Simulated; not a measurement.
## LaSb (model cell, started as zinc blende): phonon inputs changed

Wanted: the effect of changed and faulty phonon settings on LaSb (model cell, started as zinc blende).

Main program and level: unnamed code; DFT PBEsol, scalar-relativistic, plane waves, PAW.

The structure was built from a prototype and need not be the compound's stable phase.

**1. Starting point**

Symmetry: F-43m, No. 216, cubic system. Conventional cell: a = 7.180 Å, b = 7.180 Å, c = 7.180 Å, α = 90.00°, β = 90.00°, γ = 90.00°. La has 4 Sb at 3.11 Å nearest. Sb has 4 La at 3.11 Å nearest. Farther neighbours are not listed.

**2. Zone-centre response**

The cell comes from relaxations at this level that are not shown. The zone centre comes first: it holds the modes that light can see, as far as symmetry allows. The response to a homogeneous field gives the Born charges and the dielectric tensor, and its change with displacement the Raman tensors.

input.yaml

```yaml
crystal:
  lattice:
    - [0.0, 3.5898357277, 3.5898357277]
    - [3.5898357277, 0.0, 3.5898357277]
    - [3.5898357277, 3.5898357277, 0.0]
  atoms:
    - { symbol: La, position: [0.0, 0.0, 0.0] }
    - { symbol: Sb, position: [0.25, 0.25, 0.25] }
kpoints:
  mp_grid: { grid: [8, 8, 8] }
hamiltonian:
  xc: pbesol
scf:
  occupations: { method: fixed }
output:
  eigenvalues: true
phonons:
  method: dfpt
  dielectric: true
  rigid_motions: translations
  raman: true
```

The run is started by

```
> dft run input.yaml --threads 4 --pin off --max-ram 7168MiB --backend cpu --events-out ev --progress --plain --runs-dir out
```

Numbers of over 12 decimals in the logs are rounded to 6 here.

What it wrote:

```text
Engine: dft, aarch64-unknown-linux-gnu
Pseudopotentials: kind: paw
Pseudopotential: La, paw, valence charge 11, recommended cutoff 420 eV (normal), La.paw
Pseudopotential: Sb, paw, valence charge 15, recommended cutoff 420 eV (normal), Sb.paw
Functional definition: PBEsol
  exchange = pbesol_x
  correlation = pbesol_c
Crystal: 2 atoms, lattice volume = 92.524 Å³
Basis set: ecut = 420 eV, 1807 PW (Γ), exchange–correlation on 72×72×72 points (8 copies of the dense FFT grid, shifted against one another)
Bands: 17, of which v1, the nominal top of the filled ones, is band 13 counted from 1 (12 counted from 0)
Symmetry: 24 space group operations
k-points: 95 of 512 (irreducible under 4 space group operations, time reversal used)
Non-local potential: La, projectors of the file, l = 0: 3, l = 1: 2, l = 2: 2, l = 3: 3
Non-local potential: Sb, projectors of the file, l = 0: 2, l = 1: 2, l = 2: 2, l = 3: 2
PAW form: soft (Blöchl's): semilocal exchange-correlation on the pseudo side does not see the compensation charge
PAW frozen core: La, regenerated for the run's functional, and the local potential with it (the file was generated under x = pbe(κ = 0.804, μ = 0.219515), c = pbe(β = 0.066725))
PAW frozen core: Sb, regenerated for the run's functional, and the local potential with it (the file was generated under x = pbe(κ = 0.804, μ = 0.219515), c = pbe(β = 0.066725))
PAW one-centre angular grid: La, 590 points (default); XC on 64 Gauss nodes
PAW one-centre angular grid: Sb, 590 points (default); XC on 64 Gauss nodes
Initial density: superposition of atomic densities (neutral atoms: chi_scale 0, normalization atom), corrected by the library's trained network
Initial wavefunctions: pseudopotential atomic-orbital guess
Functional: x = pbesol(κ = 0.804, μ = 0.123457), c = pbesol(β = 0.046)
SCF iter   1: F=—  HF=-12570.600912 eV  |F-HF|=—  |Δ(HF+E_count)|=         —  Δρ=2.94e-3  dr2=1.19e-2  ethr=1.77e-3  ⟨swp⟩=4.1  Hψ=6515  notcnv=0  defer=70
preconditioner: auto → none  [insulator: Δε(μ)=1.171 eV  Ē_g=4.536 eV  n_scr=14 (ndim 8)  ℏωp=10.9 eV  f_vac=0.067  ε∞_Penn≈6.8]
SCF iter   2: F=—  HF=-12570.596548 eV  |F-HF|=—  |Δ(HF+E_count)|=   4.36e-3  Δρ=1.21e-3  dr2=8.46e-4  ethr=4.57e-5  ⟨swp⟩=3.1  Hψ=3879  notcnv=0  defer=181
SCF iter   3: F=—  HF=-12570.596978 eV  |F-HF|=—  |Δ(HF+E_count)|=   4.30e-4  Δρ=4.24e-4  dr2=1.43e-4  ethr=3.25e-6  ⟨swp⟩=3.0  Hψ=2770  notcnv=0  defer=182
SCF iter   4: F=—  HF=-12570.597060 eV  |F-HF|=—  |Δ(HF+E_count)|=   8.26e-5  Δρ=2.09e-4  dr2=8.06e-5  ethr=5.51e-7  ⟨swp⟩=3.6  Hψ=3516  notcnv=0  defer=182
SCF iter   5: F=—  HF=-12570.597048 eV  |F-HF|=—  |Δ(HF+E_count)|=   1.23e-5  Δρ=2.21e-5  dr2=3.76e-7  ethr=3.10e-7  ⟨swp⟩=2.9  Hψ=2979  notcnv=0  defer=182
SCF iter   6: F=—  HF=-12570.597047 eV  |F-HF|=—  |Δ(HF+E_count)|=   1.57e-6  Δρ=5.20e-6  dr2=3.90e-8  ethr=1.45e-9  ⟨swp⟩=2.0  Hψ=2773  notcnv=0  defer=3
SCF iter   7: F=—  HF=-12570.597047 eV  |F-HF|=—  |Δ(HF+E_count)|=   6.76e-9  Δρ=1.35e-6  dr2=7.13e-10  ethr=1.50e-10  ⟨swp⟩=2.4  Hψ=2618  notcnv=0  defer=3
SCF iter   8: F=-12570.597047 eV  HF=-12570.597047 eV  |F-HF|=6.18e-11  |Δ(HF+E_count)|=  5.57e-10  Δρ=3.16e-7  dr2=9.49e-11  ethr=1.00e-12  ⟨swp⟩=10.8  Hψ=11063  notcnv=0
SCF 1 converged in 8 iterations: F = -12570.597047 eV  dr2 = 9.49e-11
  greatest PAW one-centre occupation: 0.996 electrons in one spin orbital (limit 2), on the Sb atom at site 1 (counted from 0), in its partial waves of l = 2
DFPT response loops at Γ: preconditioner auto → none (the input reference at scf.mixing.eps_inf says where Resta's filter doesn't serve); β = 0.50; Broyden in place of MSR1
── the response to a field inside a basis, on 8×8×8 k-points: an SCF that follows is theirs, and a resumed run solves both again ──
Bands: 14, of which v1, the nominal top of the filled ones, is band 13 counted from 1 (12 counted from 0)
k-points: 60
Initial density: handed on by an earlier stage of this run
Initial wavefunctions: pseudopotential atomic-orbital guess (no wavefunctions were taken with the density)
Eigensolver: Dense (60 Hₖ)
SCF iter   1: F=—  HF=-12570.594739 eV  |F-HF|=—  |Δ(HF+E_count)|=         —  Δρ=6.57e-5  dr2=7.22e-7  ethr=1.00e-1
preconditioner: auto → none  [insulator: Δε(μ)=1.243 eV  Ē_g=4.130 eV  n_scr=14 (ndim 8)  ℏωp=10.9 eV  f_vac=0.053  ε∞_Penn≈8.0]
SCF iter   2: F=—  HF=-12570.594741 eV  |F-HF|=—  |Δ(HF+E_count)|=   1.36e-6  Δρ=3.17e-5  dr2=1.74e-7  ethr=2.78e-9
SCF iter   3: F=—  HF=-12570.594741 eV  |F-HF|=—  |Δ(HF+E_count)|=   5.21e-7  Δρ=6.96e-6  dr2=8.02e-8  ethr=6.70e-10
SCF iter   4: F=—  HF=-12570.594741 eV  |F-HF|=—  |Δ(HF+E_count)|=   1.50e-8  Δρ=1.15e-6  dr2=7.94e-10  ethr=3.08e-10
SCF iter   5: F=-12570.594741 eV  HF=-12570.594741 eV  |F-HF|=2.91e-11  |Δ(HF+E_count)|=  4.84e-10  Δρ=2.52e-7  dr2=3.22e-11  ethr=3.06e-12
SCF 1 converged in 5 iterations: F = -12570.594741 eV  dr2 = 3.22e-11
DFPT response loops at Γ: mixed as the last ones told, above
DFPT response loops at Γ: mixed as the last ones told, above
SCF converged after 8 iterations
Free energy (F): -12570.597047 eV
Harris-Foulkes:  -12570.597047 eV  (|F-HF|=6.18e-11)
Internal energy: -12570.597047 eV  (E = F + TS)
E sigma→0 (E₀):  -12570.597047 eV
Fermi energy:    5.675743 eV
--- Per-component energies (eV) ---
  E_band       = -303.402864
  E_kinetic    = 399.255973
  E_local      = -2583.257428  (includes V_loc(G=0)·N_el)
  E_nonlocal   = 462.668493
  E_hartree    = 1111.327016
  E_xc         = -274.709010
  E_vxc        = -242.388441  (∫ρ·V_xc dr)
  E_paw        = -9830.187077  (= ΣΔE_a)
  E_vpaw       = -562.335619  (= ΣTr[D̂ρ^β])
  E_aug_tail   = -0.000002  (compensation charges beyond the density's cutoff)
  E_ewald      = -1856.196378
  E_core_change = 0.501366  (= ΣΔE_core)
  E_smearing   = -0.000000  (= −TS)
  E_closure    = -0.000000  (closes the sum)
  Σ components = -12570.597047   (vs F -12570.597047, Δ=0.00e0)
--- Band table (eV; the first three rows and the last of 95) ---
  k-point 0: bands = [... 9 lower, -2.2571, 4.6777, 4.6777, 4.6777, 7.2223, 7.8750, 7.8750, 7.8750]
  k-point 1: bands = [... 9 lower, -2.1844, 4.5342, 4.7326, 4.7326, 7.4110, 7.8425, 7.8425, 7.8671]
  k-point 2: bands = [... 9 lower, -2.0111, 4.3486, 4.8570, 4.8570, 7.6254, 7.7755, 7.7755, 7.8516]
  k-point 94: bands = [... 9 lower, -1.6045, 4.5697, 4.6653, 5.6757, 6.8835, 7.7531, 7.8099, 7.8655]
--- Phonons (Γ-DFPT): 2 representative perturbations + reference, on 95 of 512 k-points (Σ response iterations 6) ---
  k mesh reduced under 4 symmetry operations, with k and −k counted as one. Each operation leaves every solved perturbation unchanged. A smaller set is not considered because the run solves the response to a homogeneous field
  ASR residual: 2.294e-4 → 0.000e0 eV/Å²; symmetrization residual: 5.844e-5 eV/Å²
  ASR residual per site (eV/Å²): 1.81e-4 2.29e-4
  Γ frequencies (cm⁻¹): 0.00 0.00 0.00 138.76 138.76 138.76
  ε∞ (high-frequency dielectric tensor):
        8.680384    -0.000000     0.000000
       -0.000000     8.680384    -0.000000
        0.000000    -0.000000     8.680384
  ε⁰ (static dielectric tensor: ions relaxed, cell fixed):
       12.617853     0.000000    -0.000000
        0.000000    12.617853    -0.000000
       -0.000000    -0.000000    12.617853
  ε⁰ − ε∞ (ionic part):
        3.937469     0.000000    -0.000000
        0.000000     3.937469    -0.000000
       -0.000000    -0.000000     3.937469
  softest optical mode at Γ: 138.76 cm⁻¹; the repairs (sum rule, projections) moved no ω² at Γ by more than (1.14 cm⁻¹)²
  Born effective charges Z* (e; rows j = field, columns β = displacement):
    site 0:
         3.04132    0.00000   -0.00000
        -0.00000    3.04132    0.00000
         0.00000    0.00000    3.04132
    site 1:
        -3.04132   -0.00000    0.00000
         0.00000   -3.04132   -0.00000
        -0.00000   -0.00000   -3.04132
  Z* charge neutrality: 2.414e-4 e pre-enforcement
  solved inside a basis spanned on kpoints, on 8×8×8 k-points transformed towards the longest dipole: ε∞ is read to err by 2.5e-2, Z* by 1.6e-2 e (field_mesh: kpoints solves on kpoints); Z* is corrected for what the basis lacks
  Raman tensors (in the event stream and the table raman_tensors.tsv): an entry may err by 1.1e-1 Å², one of the second-order susceptibility by 2.1e0 pm/V (basis, points and sum rule); their sum over the sites missed zero by 3.325e-5 Å² ahead of its enforcement
  optical modes at Γ without the LO–TO term, one row a degenerate level:
      ω (cm⁻¹)  modes    IR ((D/Å)²/amu)  static Raman (Å⁴/amu)  depolarisation
        138.76      3             9.8666               217.7641           0.750
  optical modes at Γ + LO–TO along q̂ = [1.0000, 0.0000, 0.0000]:
      ω (cm⁻¹)  modes    IR ((D/Å)²/amu)  static Raman (Å⁴/amu)  depolarisation
        138.76      2             6.5777               145.1761           0.750
        167.30      1             3.2889                54.1564           0.750
  optical modes at Γ + LO–TO along q̂ = [0.0000, 1.0000, 0.0000]:
      ω (cm⁻¹)  modes    IR ((D/Å)²/amu)  static Raman (Å⁴/amu)  depolarisation
        138.76      2             6.5777               145.1761           0.750
        167.30      1             3.2889                54.1564           0.750
  optical modes at Γ + LO–TO along q̂ = [0.0000, 0.0000, 1.0000]:
      ω (cm⁻¹)  modes    IR ((D/Å)²/amu)  static Raman (Å⁴/amu)  depolarisation
        138.76      2             6.5777               145.1761           0.750
        167.30      1             3.2889                54.1564           0.750
```

Wall time 2.2 min (4 threads of Arm Neoverse V1, shared host); peak memory 1.2 GiB; 8.5 min of CPU time.

The column dr2 measures how far the density is from self-consistency, as an energy; F and HF (Harris–Foulkes) agree once it is small.

Numbers from this step:

| Property | Result |
| --- | --- |
| gap on the k-mesh | 1.208 eV |
| volume per atom | 46.26 Å³ |
| sum-rule residual before enforcement | 2.29e-4 eV/Å² |
| miss of the charge sum rule | 2.41e-4 e |
| estimated error of the dielectric tensor | 0.02488 |
| estimated error of the Born charges | 0.01575 e |
| point group | -43m |
| highest optical mode at the zone centre (no LO-TO term) | 138.8 cm⁻¹ |
| lowest optical zone-centre mode | 138.8 cm⁻¹ |
| mean high-frequency dielectric constant | 8.680 |
| largest Born charge (third of the trace) | 3.041 e |
| mean static dielectric constant | 12.62 |
| top of the zone-centre spectrum with the field | 167.3 cm⁻¹ |

Without the LO-TO term. Patterns of degenerate modes are one choice out of their space. The modes at Γ (shares of kinetic energy by element, %):

```tsv
mode	frequency (cm⁻¹)	symmetry	La %	Sb %
1	0.0	acoustic	53	47
2	0.0	acoustic	53	47
3	0.0	acoustic	53	47
4	138.8	T2	47	53
5	138.8	T2	47	53
6	138.8	T2	47	53
```

Displacements in mode 5 (138.8 cm⁻¹), the largest set to 1:
```
La1  0.00 -0.88  0.00
Sb2  0.00  1.00  0.00
```

Before it was imposed, the acoustic sum rule was missed by 2.3e-4 eV/Å² and the charge sum rule by 2.4e-4 e. Small misses are needed for a sound result but don't prove that mesh and cutoff are converged. The lowest optical mode is real, 139 cm⁻¹.

**3. Response at finite wavevector**

Stability and thermal properties need the whole zone. Linear response on a 4×4×4 q mesh gives force constants as far as a supercell of that size would, and the tensors from the zone-centre run are typed in so that the long-range dipole term is interpolated apart.

input.yaml, the sections that differ from step 2:

```yaml
phonons:
  method: dfpt
  qmesh: [4, 4, 4]
  temperatures: { t_max: 1000, t_step: 50 }
  qpath:
    path:
      - [[0.0, 0.0, 0.0], [-0.5, -0.5, 0.0], [-0.375, -0.375, 0.25]]
      - [[-0.375, 0.0, 0.375], [0.0, 0.0, 0.0], [0.0, 0.0, 0.5], [-0.5, -0.25, 0.25], [-0.5, -0.5, 0.0]]
    npoints: 10
  non_analytic_term:
    high_frequency_dielectric_tensor: [[8.6804, 0.0, 0.0], [0.0, 8.6804, 0.0], [0.0, 0.0, 8.6804]]
    born_effective_charges:
      - { species: La, tensor: [[3.0413, 0.0, 0.0], [0.0, 3.0413, 0.0], [0.0, 0.0, 3.0413]] }
      - { species: Sb, tensor: [[-3.0413, 0.0, 0.0], [0.0, -3.0413, 0.0], [0.0, 0.0, -3.0413]] }
    source: "zone-centre run at this cell"
# crystal, kpoints, hamiltonian, scf, output: as in step 2
```

What it wrote:

```text
Warning: phonons: the dynamical matrix that this run interpolates holds no multipole term above the dipole-dipole one, and a site of this crystal is no centre of inversion, so its interpolated transverse optical and acoustic branches and sound speeds can stay off near Gamma, and the density of states and the thermodynamics with them. What a run solves at a wave vector of phonons.qpoints, Gamma apart, where the deck admits one, is free of this, and under fd what a larger phonons.supercell samples
[...]
Crystal: 2 atoms, lattice volume = 92.524 Å³
Basis set: ecut = 420 eV, 1807 PW (Γ), exchange–correlation on 72×72×72 points (8 copies of the dense FFT grid, shifted against one another)
Bands: 17, of which v1, the nominal top of the filled ones, is band 13 counted from 1 (12 counted from 0)
Symmetry: 24 space group operations
k-points: 29 of 512 (time reversal used)
[...]
SCF iter   1: F=—  HF=-12570.600941 eV  |F-HF|=—  |Δ(HF+E_count)|=         —  Δρ=2.94e-3  dr2=1.19e-2  ethr=1.77e-3  ⟨swp⟩=4.2  Hψ=1985  notcnv=0  defer=20
[...]
SCF iter   9: F=-12570.597047 eV  HF=-12570.597047 eV  |F-HF|=3.64e-12  |Δ(HF+E_count)|=  3.09e-11  Δρ=1.00e-7  dr2=5.63e-12  ethr=1.00e-12  ⟨swp⟩=7.7  Hψ=3119  notcnv=0
SCF 1 converged in 9 iterations: F = -12570.597047 eV  dr2 = 5.63e-12
[...]
NSCF: frozen V_eff on 29 k-points
[...]
DFPT response loops at q = (0, 0, 0) (fractional): preconditioner auto → none (the input reference at scf.mixing.eps_inf says where Resta's filter doesn't serve); β = 0.50; Broyden in place of MSR1
[...]
SCF converged after 9 iterations
Free energy (F): -12570.597047 eV
[...]
Internal energy: -12570.597047 eV  (E = F + TS)
E sigma→0 (E₀):  -12570.597047 eV
Fermi energy:    5.675741 eV
[...]
--- Band table (eV; the first three rows and the last of 29) ---
  k-point 0: bands = [... 9 lower, -2.2571, 4.6777, 4.6777, 4.6777, 7.2223, 7.8750, 7.8750, 7.8750]
  k-point 1: bands = [... 9 lower, -2.1844, 4.5342, 4.7326, 4.7326, 7.4110, 7.8425, 7.8425, 7.8671]
  k-point 2: bands = [... 9 lower, -2.0111, 4.3486, 4.8570, 4.8570, 7.6254, 7.7755, 7.7755, 7.8516]
  k-point 28: bands = [... 9 lower, -1.6045, 4.5696, 4.6653, 5.6757, 6.8835, 7.7531, 7.8099, 7.8655]
--- Phonons (Γ-DFPT): 2 representative perturbations + reference (Σ response iterations 6) ---
  ASR residual: 6.537e-5 → 0.000e0 eV/Å²; symmetrization residual: 5.984e-5 eV/Å²
  ASR residual per site (eV/Å²): 6.54e-5 2.81e-5
  Γ frequencies (cm⁻¹): 0.00 0.00 0.00 138.76 138.76 138.76
--- Phonons (arbitrary-q DFPT): 8 irreducible q on the 4×4×4 mesh ---
  q = [0.0000, 0.0000, 0.0000] (star 1, of the zone-centre solve; hermiticity 2.60e-5, symmetrization 1.81e-12): -0.00 0.00 0.00 138.76 138.76 138.76
  q = [0.0000, 0.0000, 0.2500] (star 8, 2 solved perturbations on 288 of 512 k-point pairs; hermiticity 1.95e-5, symmetrization 2.13e-12): 6.48 6.48 56.80 138.88 138.88 157.86
[...]
q = [0.0000, 0.2500, 0.2500] (star 6, 4 solved perturbations in 528 linear systems a pass and spin channel, the states on 164 of 512 k-point pairs; hermiticity 1.15e-5, symmetrization 7.13e-13): 17.14 17.14 62.83 136.74 136.74 155.91
[...]
sum rule: each row above includes the acoustic sum rule's correction from the zone centre's row sums; it moved no ω² by more than (0.36 cm⁻¹)²
  mesh force constants: q→R imaginary residual 2.17e-18; ASR residual 6.537e-5 → 0.000e0 eV/Å²; symmetrization residual 1.776e-15 eV/Å²
  interpolated dispersion: 63 rows × 6 modes
  density of states and harmonic sums: on the 16×16×16 q-mesh, interpolated from the force constants of a 4×4×4 supercell (with the dipole–dipole term of supplied tensors)
  largest difference from the sums on the solved wave vectors: F 2.61e-2 eV, S 2.82e-5 and C_V 2.25e-6 eV/K
  zero-point energy: 0.034119 eV/cell   skipped modes (ω ≤ 0): 22, of them read as no rigid motion or as one in doubt: 19 (7.031e-2 modes/cell left out, lowest -7.91 cm⁻¹)   left out of the sums: 1.18e-2 of the cell's modes: C_V's classical limit lies that fraction below 3 k_B per atom; for a crystal, a wire or a layer, F and S can be off by more, and a phonons.interpolated_qmesh denser along its periods is the remedy for the sampling
```

It took 3.6 min on 4 threads; peak memory 2.2 GiB; 14 min of CPU time.

This step gave:

```yaml
sum_rule_residual_before_enforcement: 6.54e-5 eV/Å²
lowest_frequency_on_the_path: -7.917 cm⁻¹
highest_frequency_on_the_path_or_at_a_solved_wavevector: 167.3 cm⁻¹
lowest_mode_on_the_q_mesh_acoustic_modes_at_gamma_apart: 6.48 cm⁻¹
```

Frequencies (cm⁻¹) solved at each irreducible wavevector; negative means imaginary. Frequencies by wavevector, by row:

```tsv
q in reciprocal lattice units	star	mode 1	mode 2	mode 3	mode 4	mode 5	mode 6
0 0 0	1	0	0	0	138.8	138.8	138.8
0 0 0.25	8	6.5	6.5	56.8	138.9	138.9	157.9
0 0 -0.5	4	10.5	10.5	93.7	139.1	139.1	139.2
0 0.25 0.25	6	17.1	17.1	62.8	136.7	136.7	155.9
0 0.25 -0.5	24	21.7	38.5	94.9	133.9	136.6	138
0 0.25 -0.25	12	14.4	39.1	82	136.5	138.7	142.9
0 -0.5 -0.5	3	28.7	28.7	119	119.6	134.1	134.1
0.25 -0.5 -0.25	6	38	41.8	113	117	135.7	136.1
```

Symmetry leaves 8 wavevectors to solve. The lowest mode among them, the acoustic zeros apart, lies at q = (0, 0, 0.25) and is real, 6.5 cm⁻¹. Between them the interpolated path dips to 8i cm⁻¹.

(Continued in part 2 of 2.)

[Logs are printed without paths, hosts, clocks, repeated set-up lines and the standing remarks that a program may print on its own settings, such as how far it seeks lower states.]

[Hosts, paths, dates, database ids (printed as entryN), source tags and the programs' standing remarks are cut or masked in the printed files.]
